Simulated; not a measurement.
# Simulated STM of Fe(321), part 3 of 3

What would an STM show on Fe(321) at several biases?

Plane-wave DFT, PBE-D3(BJ), built-in PAW (the session's first sound run).

So far, work function, upper face (eV): step 2 (relaxation) 4.32.

## Step 3: Images and spectra (continued)

Level of this step: plane-wave DFT, PBE-D3(BJ), built-in PAW; Tersoff-Hamann images.

Band density in the cb plane at fractional x = 0.575, with atoms of Fe within 0.2 Å of it.

Ten steps, logarithmic in the rise over the least value, from '0' (0.00 × 1e-1 Å⁻³) to '9' (8.12 × 1e-1 Å⁻³), each cell a mean:
```
00000012369742222321111101233221100000000000
00000012379752245421111111123321100000000000
00000011356532235421113211125532100000000000
00000011234321113310124322258853110000000000
00000001223321011111123222369974210000000000
00000001122332111222212111258964210000000000
00000000122344223456421001125643211000000000
00000000112454324798621011112333211000000000
00000000012442224799521122111233211000000000
00000000012332113477421122111244321000000000
00000000011222111234211111111366421100000000
00000000011222211112211111111355431100000000
00000000011122221113541110112333321000000000
00000000011122221124774311123222211000000000
00000000111111111136997423454321110000000000
00000001123211111136765324664221100000000000
00000011246521111123432112453211100000000000
```
Columns run along c (16.0 Å, from fractional 0.20 to 0.85 of the cell), rows up along b (6.3 Å). Atoms in or near the plane, at fractional coordinates: Fe at (0.34, 0.93), Fe at (0.47, 0.50), Fe at (0.62, 0.71).

By hand: a state at energy E under a flat barrier decays with κ = 0.512 √(barrier in eV) Å⁻¹. For the window at +0.05 V the mean barrier is 4.31 − (+0.03) = 4.28 eV, so κ = 1.06 Å⁻¹ for states at the zone centre; the fit gives 1.11 Å⁻¹. It is larger, as for states with momentum along the surface, which decay faster.

Over the biases and setpoints the corrugation runs from 0.40 to 1.1 Å.

## Step 4: A changed input

A run with a changed input: it repeats the earlier run that gave the images with kpoints.mp_grid.grid from [24, 10, 1] to [6, 3, 1]; its output block differs too.

The input, input.yaml:

```yaml
crystal:
  lattice:
    - [2.48549291, 0.0, 0.0]
    - [-0.82849764, 6.1999086, 0.0]
    - [0.0, 0.0, 24.6703976429]
  atoms:
    - { symbol: Fe, position: [0.64285714, 0.92857143, 0.3445424805], spin: 2.5 }
    - { symbol: Fe, position: [0.85714286, 0.57142857, 0.3756339844], spin: 2.5 }
    - { symbol: Fe, position: [0.07142857, 0.21428571, 0.4067254883], spin: 2.5 }
    - { symbol: Fe, position: [0.2880756643, 0.8582255881, 0.4349053306], spin: 2.5 }
    - { symbol: Fe, position: [0.5033805321, 0.5006176476, 0.4653197208], spin: 2.5 }
    - { symbol: Fe, position: [0.7073842929, 0.1413281237, 0.4967024277], spin: 2.5 }
    - { symbol: Fe, position: [0.9219459805, 0.7853894065, 0.5267398352], spin: 2.5 }
    - { symbol: Fe, position: [0.1444453664, 0.4278263309, 0.5557732431], spin: 2.5 }
    - { symbol: Fe, position: [0.330456809, 0.0673051557, 0.5880540344], spin: 2.5 }
    - { symbol: Fe, position: [0.5745910144, 0.713294818, 0.6171208779], spin: 2.5 }
    - { symbol: Fe, position: [0.8174995851, 0.3553007254, 0.6433270903], spin: 2.5 }
magnetization:
  spin_polarized: true
kpoints:
  mp_grid: { grid: [6, 3, 1] }
hamiltonian:
  xc: pbe
  dispersion: d3bj
scf:
  occupations: { method: fermi_dirac, width: 0.05 }
  convergence: { dr2_threshold: 1.0e-09 }
  n_extra_bands: 23
efield:
  axis: 3
  dipole_correction: true
  ramp_position: 0.97
  ramp_width: 0.06
output:
  band_densities: [{ e_range: [-0.4, 0] }, { e_range: [0, 0.4] }]
  write_potential: true
  write_density: true
  volumetric_format: npy
```

Run with:

```bash
$ dft run input.yaml --threads 4 --pin off --max-ram 6144MiB --backend cpu --events-out ev --progress --plain --runs-dir out
```

Numbers of over 12 decimals in the logs are rounded to 6 here.

Output:

```text
[...]
Crystal: 11 atoms, lattice volume = 380.167 Å³
Basis set: ecut = 420 eV, 7441 PW (Γ)
Bands: 111, of which v1, the nominal top of the filled ones, is band 88 counted from 1 (87 counted from 0)
Symmetry: 1 space group operations
k-points: 10 of 18 (time reversal used)
[...]
Starting moments: Σ|m| = 27.5 μB on 11 of 11 sites
[...]
SCF iter   1: F=—  HF=-49280.350056 eV  |F-HF|=—  |Δ(HF+E_count)|=         —  Δρ=4.70e-2 (↑2.50e-2 ↓4.70e-2)  dr2=2.76e1  dr2_m=3.21e0  M=27.337 μB ∫|m|=27.588 μB  β_m=1.00  ethr=3.10e-3  p=-0.000 e·Å  D=-6.31e-7 V/Å  ΔV_dip=0.00 eV  dr2_dipole=3.00e-2  V_vac-E_F(+/−)=7.41/7.41 eV  ⟨swp⟩=8.7  Hψ=10999  notcnv=0  defer=1
[...]
SCF iter  18: F=-49283.044810 eV  HF=-49283.044810 eV  |F-HF|=4.15e-10  |Δ(HF+E_count)|=  2.18e-11  Δρ=1.07e-7 (↑1.07e-7 ↓9.56e-8)  dr2=1.36e-10  dr2_m=3.12e-12  M=27.746 μB ∫|m|=28.908 μB  ethr=1.00e-12  p=-0.006 e·Å  D=-2.76e-3 V/Å  ΔV_dip=0.07 eV  dr2_dipole=3.73e-12  V_vac-E_F(+/−)=4.28/4.22 eV  ⟨swp⟩=9.4  Hψ=8666  notcnv=0
[...]
SCF 1 converged in 18 iterations: F = -49283.044810 eV  dr2 = 1.36e-10
[...]
SCF converged after 18 iterations
Magnetization: 27.7461 μB (101.8731 up, 74.1269 down)
Absolute magnetization: 28.9087 μB (∫|ρ↑−ρ↓|, with the PAW one-centre terms)
[...]
Per-site moments (μB) at R_I (Å): [(2.798423, 0.996692), (2.661474, 0.990142), (2.477271, 0.997274), (2.391098, 0.996692), (2.274574, 0.990142), (2.343894, 0.997274), (2.301911, 0.994913), (2.338168, 0.961580), (2.482971, 1.006557), (2.674739, 0.994913), (2.714830, 0.961580)]
Free energy (F): -49283.044810 eV
[...]
Internal energy: -49282.942615 eV  (E = F + TS)
E sigma→0 (E₀):  -49282.993712 eV
Entropy (-TS):   -0.102195 eV (-9.290 meV/atom)
Fermi energy:    3.352976 eV
Dipole field:    D = -0.002761 V/Å  (p = -0.005800 e·Å, saw-weighted, corrected)
Work function:   Φ+ = 4.2846 eV   Φ− = 4.2164 eV
[...]
--- Band table (eV; the first three rows and the last of 20) ---
  k-point 0 ↑: bands = [... 84 lower, 2.0496, 2.0536, 2.1233, 2.1372, 2.2008, 2.2245, 2.2458, 2.2585, ... 19 higher]
  k-point 1 ↑: bands = [... 84 lower, 2.0663, 2.1174, 2.1449, 2.1670, 2.1911, 2.2270, 2.2371, 2.2570, ... 19 higher]
  k-point 2 ↑: bands = [... 84 lower, 1.9176, 1.9708, 2.0432, 2.0714, 2.1318, 2.1518, 2.1954, 2.2395, ... 19 higher]
  k-point 9 ↓: bands = [... 84 lower, 4.8522, 4.9095, 4.9645, 5.0958, 5.1870, 5.2997, 5.3528, 5.4428, ... 19 higher]
--- Band densities, each state counted as filled ---
  window                                       electrons  max residual (eV)  cut levels
  e_range: [-0.4, 0]                 3.166667 + 3.111111             4.4e-6           0
  e_range: [0, 0.4]                  1.000000 + 2.444444             4.7e-6           0
```

Run time: 2.9 min. Hardware: 4 threads of Arm Neoverse N1, shared host; peak memory 1.6 GiB.

| quantity | this run | earlier run | difference |
| --- | --- | --- | --- |
| work function, upper face (eV) | 4.285 | 4.307 | -0.022 |
| work function, lower face (eV) | 4.216 | 4.232 | -0.016 |
| dipole along the normal (e·Å) | -0.005800 | -0.006352 | 5.5e-4 |
| total moment (μB) | 27.75 | 27.59 | 0.16 |
| decay constant at -0.4 V (Å⁻¹) | 1.108 | 1.117 | -0.0092 |
| corrugation at -0.4 V, setpoint from 2.5 Å (Å) | 0.5269 | 0.7432 | -0.22 |
| corrugation at -0.4 V, setpoint from 2.5 Å, polarised tip (Å) | 0.5881 | 0.8615 | -0.27 |
| decay constant at +0.4 V (Å⁻¹) | 1.086 | 1.075 | 0.011 |
| corrugation at +0.4 V, setpoint from 2.5 Å (Å) | 1.068 | 0.8111 | 0.26 |

What moves beyond 0.01 in its unit (for the dipole 0.5 % and 5e-5 e·Å, for corrugations under 0.1 Å a tenth of their size): corrugation at -0.4 V, setpoint from 2.5 Å, polarised tip (-0.273 Å), corrugation at +0.4 V, setpoint from 2.5 Å (+0.257 Å), corrugation at -0.4 V, setpoint from 2.5 Å (-0.216 Å), dipole along the normal (+0.000551 e·Å) and total moment (+0.157 μB), among others.

The change shows in the results, which are not taken further.

## Step 5: A changed input

Another changed input: it repeats the earlier run that gave the images with basis.xc_grid to 2 and scf.algorithm to direct_min; its output block differs too.

Changes to input.yaml since step 4:

```diff
@@ -20,3 +20,3 @@
 kpoints:
-  mp_grid: { grid: [6, 3, 1] }
+  mp_grid: { grid: [24, 10, 1] }
 hamiltonian:
@@ -28,2 +28,3 @@
   n_extra_bands: 23
+  algorithm: direct_min
 efield:
@@ -38 +39,3 @@
   volumetric_format: npy
+basis:
+  xc_grid: 2
```

Output:

```text
Warning: the band count 111 (scf.n_extra_bands) hosts the net moment |M| = 27.5000 μB (N_el = 176) but caps the reachable moment at 2·n_bands − N_el = 46.0000 μB, below the 123 bands that the automatic rule leaves for it — a moment growing past the seed, or the majority channel's smearing tail, pins there with fewer empty majority states than that count leaves; raise or omit scf.n_extra_bands unless the cap is intended
scf.n_extra_bands = 23 over 88 filled bands (N_el = 176.0): the run solves 111 bands
Engine: dft, aarch64-unknown-linux-gnu
Pseudopotentials: kind: paw
Pseudopotential: Fe, paw, valence charge 16, recommended cutoff 420 eV (normal), Fe.paw
Functional definition: PBE
  parameter kappa = 0.804
  parameter beta = 0.066725
  exchange = pbe_x(kappa = kappa, mu = beta*pi^2/3)
  correlation = pbe_c(beta = beta)
Error: memory limit exceeded: the `scf loop` phase needs 20.84 GiB against the run's memory maximum of 6.00 GiB; largest carriers: free-energy minimisation 16.30 GiB, wavefunctions 3.00 GiB, open shells' way back 0.41 GiB, unmodelled-tail allowance 0.36 GiB, open shells' solve in a pass 0.29 GiB; wavefunction blocks cannot be spilled: direct minimisation (scf.algorithm: direct_min) keeps further sets of wavefunction blocks in memory
with nothing else changed it takes a maximum of at least 20.85 GiB, with nothing to spare, and 22.93 GiB leaves up to a tenth: --max-ram 22.93GiB where that set the maximum, else more of the term that did, and with no share typed, where 22.93 GiB is over 0.88 of the host's memory or its container's limit, a share of 0.88 or more that holds the maximum too (--max-ram-frac F), where one does; The budget is ten eleventh [...]
```

The job ended after 0.7 s (4 threads; peak memory 0.21 GiB).

The input was rejected at the start.

The program's message: “Error: memory limit exceeded: the `scf loop` phase needs 20.84 GiB against the run's memory maximum of 6.00 GiB; largest carriers: free-energy minimisation 16.30 GiB, wavefunctions 3.00 GiB, open shel …”

## Step 6: Summary of results

| Property | Result |
| --- | --- |
| work function | 4.31 eV |
| filled states, sample bias -0.05 V, setpoint the mean density at 2.5 Å | corrugation 0.95 Å, highest 0.9 Å off the nearest upper atom (Fe) |
| filled states, sample bias -0.05 V, setpoint the mean density at 4 Å | corrugation 0.55 Å, highest 1.1 Å off the nearest upper atom (Fe) |
| filled states, sample bias -0.4 V, setpoint the mean density at 2.5 Å | corrugation 0.74 Å, highest over Fe |
| filled states, sample bias -0.4 V, setpoint the mean density at 4 Å | corrugation 0.48 Å, highest 0.7 Å off the nearest upper atom (Fe) |
| filled states, sample bias -1.2 V, setpoint the mean density at 2.5 Å | corrugation 0.61 Å, highest over Fe |
| filled states, sample bias -1.2 V, setpoint the mean density at 4 Å | corrugation 0.40 Å, highest over Fe |
| empty states, sample bias +0.05 V, setpoint the mean density at 2.5 Å | corrugation 0.87 Å, highest 0.9 Å off the nearest upper atom (Fe) |
| empty states, sample bias +0.05 V, setpoint the mean density at 4 Å | corrugation 0.50 Å, highest 1.1 Å off the nearest upper atom (Fe) |
| empty states, sample bias +0.4 V, setpoint the mean density at 2.5 Å | corrugation 0.81 Å, highest 1.0 Å off the nearest upper atom (Fe) |
| empty states, sample bias +0.4 V, setpoint the mean density at 4 Å | corrugation 0.44 Å, highest over Fe |
| empty states, sample bias +1.2 V, setpoint the mean density at 2.5 Å | corrugation 1.1 Å, highest 0.7 Å off the nearest upper atom (Fe) |
| empty states, sample bias +1.2 V, setpoint the mean density at 4 Å | corrugation 0.69 Å, highest over Fe |

What this shows: The bright spots lie over a point to the side of Fe or, by bias and height, over Fe in the filled states and over a point to the side of Fe or, by bias and height, over a site between the upper atoms or, by bias and height, over Fe in the empty states, with corrugations from 0.40 to 1.1 Å. Between 3 and 5 Å the density falls as exp(−2κz) with κ from 1.01 to 1.15 Å⁻¹, so the current drops by a factor of 7.6 to 10 per ångström. A spin-polarised tip changes the corrugation; over all biases run the largest change is from 0.61 to 0.75 Å. On this stepped face the corrugation is mostly the profile of the step. Windows of 0.1 eV or less hold few states of the mesh, so their images are sensitive to sampling. The Tersoff-Hamann model takes an s-wave tip and leaves out forces between tip and sample. Images nearer than 3 Å are at the edge of what it can describe. The in-plane cell was held at the value typed in, not relaxed. The magnetic order is the one reached from the typed start; other orders were not compared.

[Logs are printed without paths, hosts, clocks, repeated set-up lines and the standing remarks that a program may print on its own settings, such as how far it seeks lower states.]

[Hosts, paths, dates, database ids (printed as entryN), source tags and the programs' standing remarks are cut or masked in the printed files.]
